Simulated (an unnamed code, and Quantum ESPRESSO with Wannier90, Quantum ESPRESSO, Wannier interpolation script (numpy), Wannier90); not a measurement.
# honeycomb Ge sheet capped with I on both sides in the unnamed code and in Quantum ESPRESSO with Wannier90

Aim: run one cell of honeycomb Ge sheet capped with I on both sides through two programs and see how far the Hall conductivities agree.

Main program and level: unnamed code, and Quantum ESPRESSO with Wannier90; PBE, plane waves, spinors with spin–orbit coupling; Wannier interpolation.

This is a report of a sequence of runs, with most program output left out.

## Step 1: Set-up

The cell holds 4 atoms: 2 Ge and 2 I. Its edges and angles: a = 4.310 Å, b = 4.310 Å, c = 18.680 Å, α = 90.0°, β = 90.0°, γ = 120.0°. own sheet built from covalent radii, 13 A of vacuum; start for a relaxation. Vacuum lies along c.

 

## Step 2: Coarse relaxation

The built sheet is only a guess, so atoms and in-plane cell are relaxed first, cheaply: no spin–orbit coupling and a coarse mesh. The height of the cell is held.

The input, input.yaml:

```yaml
crystal:
  lattice:
    - [4.309653, 0.0, 0.0]
    - [-2.154826, 3.732269, 0.0]
    - [0.0, 0.0, 18.68]
  atoms:
    - { symbol: Ge, position: [0.33333333, 0.66666667, 0.5133833] }
    - { symbol: Ge, position: [0.66666667, 0.33333333, 0.4866167] }
    - { symbol: I, position: [0.33333333, 0.66666667, 0.65203426] }
    - { symbol: I, position: [0.66666667, 0.33333333, 0.34796574] }
kpoints:
  mp_grid: { grid: [5, 5, 1] }
scf:
  occupations: { method: fermi_dirac, width: 0.05 }
  max_iter: 100
  lower_state_search: "off"
hamiltonian:
  xc: pbe
  pseudopotentials: { kind: paw, paw: { folder: soft_1 } }
relax:
  adjacent_minimum: "off"
  f_tol: 0.05
  max_steps: 40
  cell: { fix: [c, alpha, beta] }
```

Started as:

```console
$ dft run input.yaml --threads 4 --pin off --max-ram 10240MiB --backend cpu --events-out ev --progress --plain --runs-dir out
```

Run time: 6.4 s. Hardware: 4 threads of Arm Neoverse V1, shared host; peak memory 0.57 GiB.

Step by step:

```csv
step,energy less that of the first step (eV),largest force component (eV/Å),pressure (GPa),volume (Å³)
1,0.0000,0.6707,0.23,300.46
2,0.0209,0.4413,-0.41,296.51
3,-0.0569,0.0350,0.07,300.32
4,-0.0567,0.0652,-0.05,300.96
5,-0.0572,0.0034,0.01,301.10
6*,-0.0572,0.0034,0.01,301.10
```

Relaxation steps marked * repeat the geometry before them on a plane-wave basis chosen anew for their cell, so energy and pressure can jump there. Relaxation steps 2, 4 were tried and not accepted.

The run keeps the 12 symmetry operations that it works with, so distortions that break them were not tested.

```csv
cell as run,before,after,change
a (Å),4.310,4.314,+0.1 %
b (Å),4.310,4.314,+0.1 %
```

The atoms that moved most (Å, along periodic axes as changes of fractional coordinates times the final cell, across vacuum about the mean position):

```csv
atom,dx,dy,dz,length
Ge1,0.000,0.000,0.083,0.083
Ge2,0.000,0.000,-0.083,0.083
I4,0.000,0.000,-0.059,0.059
I3,0.000,0.000,0.059,0.059
```

## Step 3: Relaxation

A finer mesh and a tighter force limit finish the relaxation; a new start also renews the basis for the changed cell.

input.yaml, the sections that differ from step 2:

```yaml
crystal:
  lattice:
    - [4.3141825174, -2.89e-07, 0.0]
    - [-2.1570910084, 3.7361918011, 0.0]
    - [0.0, 0.0, 18.68]
  atoms:
    - { symbol: Ge, position: [0.3333333333, 0.6666666667, 0.5178360865] }
    - { symbol: Ge, position: [0.6666666667, 0.3333333333, 0.4821639135] }
    - { symbol: I, position: [0.3333333333, 0.6666666667, 0.6551927795] }
    - { symbol: I, position: [0.6666666667, 0.3333333333, 0.3448072205] }
kpoints:
  mp_grid: { grid: [7, 7, 1] }
relax:
  adjacent_minimum: "off"
  f_tol: 0.01
  max_steps: 60
  cell: { fix: [c, alpha, beta] }
# scf, hamiltonian: as in step 2
```

The job ended after 7 s (4 threads; peak memory 0.6 GiB; 26 s of CPU time).

The steps of the relaxation:

```csv
step,energy less that of the first step (eV),largest force component (eV/Å),pressure (GPa),volume (Å³)
1,0.0000,0.0691,-0.02,301.10
2,0.0002,0.0576,-0.05,299.80
3,-0.0001,0.0717,0.05,300.29
4,-0.0006,0.0035,-0.01,300.16
5*,-0.0006,0.0036,-0.01,300.16
```

Relaxation steps marked * repeat the geometry before them on a plane-wave basis chosen anew for their cell, so energy and pressure can jump there. Relaxation step 2 was tried and not accepted.

The run keeps the 12 symmetry operations that it works with, so distortions that break them were not tested.

```csv
cell as run,before,after,change
a (Å),4.314,4.307,-0.2 %
b (Å),4.314,4.307,-0.2 %
```

Final coordinates:

```cif
data_structure
_symmetry_space_group_name_H-M 'P 1'
_symmetry_Int_Tables_number 1
_cell_length_a 4.3074
_cell_length_b 4.3074
_cell_length_c 18.6800
_cell_angle_alpha 90.000
_cell_angle_beta 90.000
_cell_angle_gamma 120.000
_cell_volume 300.16
loop_
_atom_site_label
_atom_site_type_symbol
_atom_site_fract_x
_atom_site_fract_y
_atom_site_fract_z
_atom_site_occupancy
Ge1 Ge 0.33333 0.66667 0.51829 1
Ge2 Ge 0.66667 0.33333 0.48171 1
I3 I 0.33333 0.66667 0.65547 1
I4 I 0.66667 0.33333 0.34453 1
```

## Step 4: The state with spin–orbit coupling, the unnamed code

A spin Hall current needs spin–orbit coupling here, so the states are spinors from the start. The run fixes the density and the energy scale for the windows of the Wannier step. A path through the zone is solved too, as a test for the model.

The input, input.yaml:

```yaml
crystal:
  lattice:
    - [4.3074417268, -2.886e-07, 0.0]
    - [-2.1537206135, 3.7303541051, 0.0]
    - [0.0, 0.0, 18.68]
  atoms:
    - { symbol: Ge, position: [0.3333333333, 0.6666666667, 0.5182853424] }
    - { symbol: Ge, position: [0.6666666667, 0.3333333333, 0.4817146576] }
    - { symbol: I, position: [0.3333333333, 0.6666666667, 0.6554737869] }
    - { symbol: I, position: [0.6666666667, 0.3333333333, 0.3445262131] }
kpoints:
  mp_grid: { grid: [6, 6, 1] }
  band_path:
    path:
      - [0.0, 0.0, 0.0]
      - [0.5, 0.0, 0.0]
      - [0.3333333333, 0.3333333333, 0.0]
      - [0.0, 0.0, 0.0]
    npoints: 15
scf:
  occupations: { method: fermi_dirac, width: 0.05 }
  n_extra_bands: 12
  max_iter: 120
  lower_state_search: "off"
hamiltonian:
  xc: pbe
  pseudopotentials: { kind: paw_fr, paw: { folder: soft_1 } }
magnetization:
  noncollinear: true
  spin_orbit: true
output:
  write_bands: true
  eigenvalues: true
checkpoint:
  write: ck
```

Run time: 53 s. Hardware: 4 threads; peak memory 1.8 GiB.

Read from the output:

```yaml
fermi_energy: 0.02973 eV
gap_the_smaller_of_mesh_and_path: 0.315 eV
```

The run, held to time reversal, converged; its Fermi energy lies at 0.03 eV on this program's zero.

## Step 5: Topological invariants

The run restarts from the converged density, follows the filled states over planes of the zone, and reads parities where the symmetry of the state allows it.

Edit input.yaml of step 4 so:

```diff
@@ -12,9 +12,2 @@
   mp_grid: { grid: [6, 6, 1] }
-  band_path:
-    path:
-      - [0.0, 0.0, 0.0]
-      - [0.5, 0.0, 0.0]
-      - [0.3333333333, 0.3333333333, 0.0]
-      - [0.0, 0.0, 0.0]
-    npoints: 15
 scf:
@@ -30,6 +23,5 @@
   spin_orbit: true
+checkpoint:
+  read: ck
 output:
-  write_bands: true
-  eigenvalues: true
-checkpoint:
-  write: ck
+  topological_invariants: true
```

Run time: 54 s. Hardware: 4 threads; peak memory 1.6 GiB.

Planes of the zone:

```csv
normal,place,result
b3,centre,ν = 1
```

Odd-parity filled bands at the time-reversal-invariant points:

```csv
k,odd bands
"(0.0, 0.0, 0.0)",30
"(0.0, 0.5, 0.0)",32
"(0.5, 0.0, 0.0)",32
"(0.5, 0.5, 0.0)",32
```

The Z₂ index is 1: the filled bands are those of a quantum spin Hall system, with protected edge states across the direct gap.

## Step 6: Overlaps and projections

Hall sums need up to millions of k-points, far too many to solve directly. Wannier functions carry the Hamiltonian from a coarse mesh to any point. States in the frozen window are kept exactly on the mesh, and the wide outer window gives the s and p orbitals states to project on.

Trial orbitals: Ge 4s, Ge 4p, I 5s and I 5p (32 spinor functions). The windows are counted from the Fermi energy of the run before: outer to 10.7 eV above it, frozen to 3.2 eV.

Edit input.yaml of step 5 so:

```diff
@@ -26,2 +26,10 @@
 output:
-  topological_invariants: true
+  wannier:
+    kmesh: [4, 4, 1]
+    projections:
+      - { species: Ge, l: s, shell: 4 }
+      - { species: Ge, l: p, shell: 4 }
+      - { species: I, l: s, shell: 5 }
+      - { species: I, l: p, shell: 5 }
+    seedname: w
+    disentanglement: { window: [-13.09, 10.76], frozen_window: [-13.09, 3.19] }
```

It took 78 s on 4 threads; peak memory 1.9 GiB; 5.1 min of CPU time.

The run warns that some states missed the solver's threshold; the test on the path below shows whether that reached the model.

The run wrote the overlaps, projections and energies for the next step.

## Step 7: Interpolation on dense meshes

The spin Berry curvature peaks sharply where spin–orbit coupling splits states near the Fermi energy, so the sum is repeated on finer meshes, and a temperature smooths the occupation step.

A script picks the subspace from the projections, lowers the spread by a short descent, and takes spin and orbital operators from the orthonormalised projections. Pairs of states closer than 0.02 eV are damped in the spin and orbital sums (the key broadening serves the optics alone). Meshes are rounded to multiples of the Wannier mesh, and the results are averaged over the point group, which imposes its zeros and equalities. The tops of the windows are set anew from the energies on the Wannier mesh. The cell holds 18.7 Å along the normal, vacuum included. Logs give S/cm of that cell; tables and results give the sheet's conductance, and components with a current or field along the normal have no meaning.

The input, berry.in:

```
seed = w
model = projections
fermi_energy = 0.02896
temperature = 300
threads = 4
meshes = 44 44 1  92 92 1  140 140 1
reduce_mesh = true
outer_window = -13.09 10.60
frozen_window = -13.09 3.19
subspace_iterations = 15
spread_steps = 150
start = atomic
broadening = 0.1
bands_file = bands.tsv
path = 0 0 0  0.5 -0 -0  0.33333333 0.33333333 0  0 0 0
check_window = 1.66
```

Started as:

```console
$ python berry.py berry.in
```

Elapsed: 6.3 s, on 4 threads; peak memory 0.18 GiB.

The model follows the run's bands within 1.66 eV of the Fermi energy to 25 meV r.m.s. and 98 meV at worst, inside the 50 and 400 meV that were set as limits.

On the meshes from coarse to fine the spin Hall component z:xy at 300 K reads 0.988, 1.003 and 1.003 (hbar/e) e²/h. The last step changes it by under 1 %, so at the Fermi energy the sum has settled for this model.

T = 300 K, mesh [140, 140, 1]. Spin Hall conductivity, z:xy against shift of the Fermi energy, zero at the neutral filling:

```csv
shift of the Fermi energy (eV),"spin Hall conductivity, z:xy ((hbar/e) e²/h)"
-1.50,0.728
-1.35,0.646
-1.20,0.584
-1.05,0.413
-0.95,0.121
-0.80,-0.382
-0.65,-0.201
-0.50,-0.218
-0.35,-0.213
-0.20,0.31
-0.05,0.995
0.00,1.00
0.05,1.00
0.20,0.838
0.35,0.447
0.50,0.257
0.65,0.166
0.80,0.115
0.95,0.081
1.05,0.076
1.20,0.075
1.35,0.079
1.50,0.084
```

## Step 8: Self-consistent run, Quantum ESPRESSO

The second program starts from the same cell.

The input, scf.in:

```
&control
  calculation = 'scf', prefix = 'w', outdir = './tmp', pseudo_dir = './pseudo'
/
&system
  ibrav = 0, nat = 4, ntyp = 2
  ecutwfc = 66
  occupations = 'smearing', smearing = 'fd', degauss = 0.003675
  nbnd = 55
  noncolin = .true., lspinorb = .true.
/
&electrons
  conv_thr = 1e-09, mixing_beta = 0.4, mixing_mode = 'plain', electron_maxstep = 100
/
CELL_PARAMETERS angstrom
 4.30744173 -0.00000029 -0.00000000
 -2.15372061 3.73035411 0.00000000
 -0.00000000 0.00000000 18.68000000
ATOMIC_SPECIES
 Ge 1.0 Ge.upf
 I 1.0 I.upf
ATOMIC_POSITIONS crystal
 Ge 0.33333333 0.66666667 0.51828534
 Ge 0.66666667 0.33333333 0.48171466
 I 0.33333333 0.66666667 0.65547379
 I 0.66666667 0.33333333 0.34452621
K_POINTS automatic
 6 6 1 0 0 0
```

Started as:

```console
$ OMP_NUM_THREADS=1 mpirun -n 4 pw.x -nk 4 -in scf.in > scf.out
```

Numbers from this step:

```yaml
fermi_energy: -0.3766 eV
```

The run, held to time reversal, converged; its Fermi energy lies at -0.38 eV on this program's zero.

## Step 9: Non-self-consistent run

This interface needs every point of a uniform mesh, without symmetry, and many empty states for the outer window.

The input, nscf.in:

```
&control
  calculation = 'nscf', prefix = 'w', outdir = './tmp', pseudo_dir = './pseudo', verbosity = 'low'
/
&system
  ibrav = 0, nat = 4, ntyp = 2
  ecutwfc = 66
  occupations = 'smearing', smearing = 'fd', degauss = 0.003675
  nbnd = 127
  noncolin = .true., lspinorb = .true.
  nosym = .true., noinv = .true.
/
&electrons
  conv_thr = 1e-09, mixing_beta = 0.4, mixing_mode = 'plain', electron_maxstep = 100, diago_full_acc = .true.
/
CELL_PARAMETERS angstrom
 4.30744173 -0.00000029 -0.00000000
 -2.15372061 3.73035411 0.00000000
 -0.00000000 0.00000000 18.68000000
ATOMIC_SPECIES
 Ge 1.0 Ge.upf
 I 1.0 I.upf
ATOMIC_POSITIONS crystal
 Ge 0.33333333 0.66666667 0.51828534
 Ge 0.66666667 0.33333333 0.48171466
 I 0.33333333 0.66666667 0.65547379
 I 0.66666667 0.33333333 0.34452621
K_POINTS crystal
16
 0.0000000000 0.0000000000 0.0000000000 0.06250000
 0.0000000000 0.2500000000 0.0000000000 0.06250000
 0.0000000000 0.5000000000 0.0000000000 0.06250000
 ... (the rest of the uniform mesh)
```

Started as:

```console
$ OMP_NUM_THREADS=1 mpirun -n 4 pw.x -nk 4 -in nscf.in > nscf.out
```

## Step 10: The interface to Wannier90

Overlaps between neighbouring points give spreads and the position operator; the spin matrices serve the spin current.

The input, pw2wan.in:

```
&inputpp
  outdir = './tmp', prefix = 'w', seedname = 'w'
  write_mmn = .true., write_amn = .true., write_spn = .true., spn_formatted = .true.
/
```

Started as:

```console
$ OMP_NUM_THREADS=1 mpirun -n 4 pw2wannier90.x -in pw2wan.in > pw2wannier90.out
```

## Step 11: Wannier90

The subspace is chosen for smoothness across the zone with the frozen states kept; with no localisation steps the functions are the projections of the trial orbitals on that subspace.

The input, w.win:

```
num_wann = 32
num_bands = 107
exclude_bands = 1-20
dis_win_max = 15.54
dis_froz_max = 2.78
dis_num_iter = 100
dis_conv_tol = 1e-7
dis_mix_ratio = 0.8
num_iter = 0
conv_tol = 1e-6
conv_window = 4
num_print_cycles = 50
guiding_centres = true
spinors = true
spn_formatted = true
write_u_matrices = true
begin projections
f=0.333333,0.666667,0.518285:s;p
f=0.666667,0.333333,0.481715:s;p
f=0.333333,0.666667,0.655474:s;p
f=0.666667,0.333333,0.344526:s;p
end projections
begin unit_cell_cart
ang
 4.30744173 -0.00000029 -0.00000000
 -2.15372061 3.73035411 0.00000000
 -0.00000000 0.00000000 18.68000000
end unit_cell_cart
begin atoms_frac
Ge 0.33333333 0.66666667 0.51828534
Ge 0.66666667 0.33333333 0.48171466
I 0.33333333 0.66666667 0.65547379
I 0.66666667 0.33333333 0.34452621
end atoms_frac
mp_grid = 4 4 1
begin kpoints
 0.0000000000 0.0000000000 0.0000000000
 0.0000000000 0.2500000000 0.0000000000
 0.0000000000 0.5000000000 0.0000000000
 ... (the rest of the uniform mesh)
end kpoints
```

Started as:

```console
$ OMP_NUM_THREADS=1 mpirun -n 4 wannier90.x w > wannier90.out
```

Numbers from this step:

| Item | Value |
| --- | --- |
| gauge-invariant spread | 43.48 Å² |
| diagonal spread | 0.08495 Å² |
| off-diagonal spread | 20.35 Å² |
| total spread | 63.92 Å² |

Interpolated by postw90 (geninterp) along a path through the zone, the model misses the run's bands near the Fermi energy by 32 meV r.m.s. (149 meV at most).

## Step 12: Interpolation on dense meshes

The same sums are made on Wannier90's model.

A script takes Wannier90's subspace and gauge as they are, with no iterations of its own, and reads the exact spin matrices. Pairs of states closer than 0.02 eV are damped in the spin and orbital sums (the key broadening serves the optics alone). Meshes are rounded to multiples of the Wannier mesh, and the results are averaged over the point group, which imposes its zeros and equalities. The cell holds 18.7 Å along the normal, vacuum included. Logs give S/cm of that cell; tables and results give the sheet's conductance, and components with a current or field along the normal have no meaning.

The input, berry.in:

```
seed = w
model = wannier90
reduce_mesh = true
fermi_energy = -0.42280
temperature = 300
threads = 4
meshes = 44 44 1  92 92 1  140 140 1
outer_window = -13.56 15.54
frozen_window = -13.56 2.78
broadening = 0.2
```

Started as:

```console
$ python berry.py berry.in
```

Elapsed: 3.8 s, on 4 threads; peak memory 0.18 GiB.

The model follows the run's bands within 1.7 eV of the Fermi energy to 32 meV r.m.s. and 149 meV at worst, inside the 50 and 400 meV that were set as limits.

On the meshes from coarse to fine the spin Hall component z:xy at 300 K reads 0.988, 0.988 and 0.988 (hbar/e) e²/h. The last step changes it by under 1 %, so at the Fermi energy the sum has settled for this model.

## Step 13: Side by side

Potentials: PAW in the unnamed code, norm-conserving in Quantum ESPRESSO. Cutoffs 420 and 898 eV, self-consistent meshes 6×6×1 and 6×6×1, smearing 0.05 and 0.05 eV.

```csv
quantity,unnamed code,Quantum ESPRESSO
spin Hall conductivity ((hbar/e) e²/h),1.003,0.988
"miss along the path near the Fermi energy, r.m.s. (eV)",0.02542,0.0325
```

The runs together. Spin Hall conductivity against shift of the Fermi energy, zero at the neutral filling; values in (hbar/e) e²/h:

```csv
shift of the Fermi energy (eV),unnamed code,Quantum ESPRESSO
-1.50,0.728,0.754
-1.35,0.646,0.659
-1.20,0.584,0.601
-1.05,0.413,0.456
-0.95,0.121,0.256
-0.80,-0.382,-0.319
-0.65,-0.201,-0.244
-0.50,-0.218,-0.212
-0.35,-0.213,-0.235
-0.20,0.31,0.042
-0.05,0.995,0.946
0.00,1.00,0.988
0.05,1.00,0.995
0.20,0.838,0.942
0.35,0.447,0.552
0.50,0.257,0.305
0.65,0.166,0.19
0.80,0.115,0.131
0.95,0.081,0.089
1.05,0.076,0.079
1.20,0.075,0.076
1.35,0.079,0.079
1.50,0.084,0.084
```

## Step 14: A check by hand

The log gives 205.0 (ħ/e) × S/cm for a cell 18.68 Å high. A sheet's conductance is that value times the height: 205.0 S/cm × 18.68×10⁻⁸ cm = 3.829×10⁻⁵ S. One quantum is e²/h = 3.874×10⁻⁵ S, so the sheet carries 0.988 (ħ/e) × e²/h, whatever the vacuum.

## Step 15: What came out

| Quantity | Value |
| --- | --- |
| spin Hall conductivity, the unnamed code | 1.003 (hbar/e) e²/h |
| spin Hall conductivity, Quantum ESPRESSO | 0.988 (hbar/e) e²/h |
| direct gap between filled and empty bands | open |
| Z₂ index of the sheet | 1 |

**Reading.** The spin Hall conductivities, 1.00 and 0.988, differ by 1.5 % of the larger. The Z₂ index is 1: the filled bands are those of a quantum spin Hall system, with protected edge states across the direct gap. Semilocal functionals can invert narrow gaps falsely. With the Fermi energy in the gap the spin Hall conductance would be exactly 1 in these units if the spin along the normal were conserved; the sum gives 1.00. Mixing of the spin by spin–orbit coupling, thermal occupation across a small gap and the errors of the model all move it. The zeros of the two scans lie at different places in the gap, so features outside it appear shifted against each other. Both models are summed by one script on like meshes, so this tests the states and the Wannier functions, not the sum. The spin operators differ too: projected for the unnamed code, exact for Quantum ESPRESSO. Only the intrinsic part is computed; wherever there are carriers, scattering adds side-jump and skew parts of either sign.

[Logs and program files are shortened in this print: banners, set-up blocks, solver, clock and traceback lines can be left out without a mark of their own.]

[Logs are printed without paths, hosts, clocks, repeated set-up lines and the standing remarks that a program may print on its own settings, such as how far it seeks lower states.]

[Hosts, paths, dates, database ids (printed as entryN), source tags and the programs' standing remarks are cut or masked in the printed files.]

[Where a cell is said to come from a database of computed structures, the database is the Materials Project.]

[Lattice constants of own cells that a recipe calls measured were typed without a cited source.]

[This study's Quantum ESPRESSO runs used version 7.5.]
